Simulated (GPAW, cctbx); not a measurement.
## What do these deviations say about the bonding?

BaTe, Pm-3m (no. 221), a = 4.2641 Å, b = 4.2641 Å, c = 4.2641 Å, α = 90.00°, β = 90.00°, γ = 90.00°.

```csv
atom,mult.,x,y,z
Ba1,1,0,0,0
Te1,1,1/2,1/2,1/2
```

The structure was built from the caesium chloride structure type, with a starting volume within about 10 % of a database entry's, and then relaxed; it need not be the stable form.

Absolute values of the static structure factors of the conventional cell from DFT (PBE, GPAW) against free spherical atoms, in electrons:

| hkl | d (Å) | free atoms | crystal |
| --- | --- | --- | --- |
| 010 | 4.264 | 2.96 | 2.79 |
| 011 | 3.015 | 90.65 | 90.72 |
| 111 | 2.462 | 2.94 | 3.08 |
| 020 | 2.132 | 82.02 | 81.81 |
| 021 | 1.907 | 2.70 | 2.74 |
| 121 | 1.741 | 76.05 | 76.00 |
| 022 | 1.508 | 71.50 | 71.48 |
| 122 | 1.421 | 2.41 | 2.38 |
| 030 | 1.421 | 2.41 | 2.39 |
| 031 | 1.348 | 67.82 | 67.79 |

**Question.** Which way does charge move, and which reflections show it best?

Project each element's phase sum on the total phase. At low angle |F| should rise if density moves to atoms that scatter in phase and fall if it moves to atoms that scatter against it.

| hkl | Ba in phase | Te in phase | change (e) | (%) |
| --- | --- | --- | --- | --- |
| 010 | +1.0 | -1.0 | -0.17 | -5.8 |
| 011 | +1.0 | +1.0 | +0.07 | +0.1 |
| 111 | +1.0 | -1.0 | +0.14 | +4.9 |
| 020 | +1.0 | +1.0 | -0.21 | -0.3 |
| 021 | +1.0 | -1.0 | +0.04 | +1.6 |
| 121 | +1.0 | +1.0 | -0.06 | -0.1 |
| 022 | +1.0 | +1.0 | -0.02 | 0.0 |
| 122 | +1.0 | -1.0 | -0.04 | -1.5 |

Low-angle reflections that set elements apart and change by more than 0.05 e: 010 and 111. The real-space density gives Voronoi charges Ba +0.27, Te -0.27 e. The signs that these charges predict hold for 010 and fail for 111, so the simple rule can't give the direction here. The reflections see the density near the nuclei and the atoms' change of size and shape; Voronoi cells count what crosses the midplanes.

Run times and hardware (BaTe), on shared hosts:

| program | run | level | atoms | k-mesh | cutoff | hardware | wall time |
| --- | --- | --- | --- | --- | --- | --- | --- |
| GPAW | relaxation | PBE | 2 | 4×4×4 | 570 eV | 4 MPI ranks of Arm Neoverse V2 | 9.2 s |
| GPAW | SCF and density | PBE | 2 | 6×6×6 | 450 eV | 4 MPI ranks of Arm Neoverse V2 | 4.4 s |
| cctbx | structure factors | – | – | – | – | 1 thread of Arm Neoverse V2 | 0.26 s |

Each time is that of one step. Some steps read the files of earlier runs, which need not all be listed here.

[Outputs are excerpts: Python notices, other lines and further rows are left out; steps that failed or that the build refused (PBEsol, TPSS) are not shown.]

[Logs are printed without paths, hosts, clocks, repeated set-up lines and the standing remarks that a program may print on its own settings, such as how far it seeks lower states.]
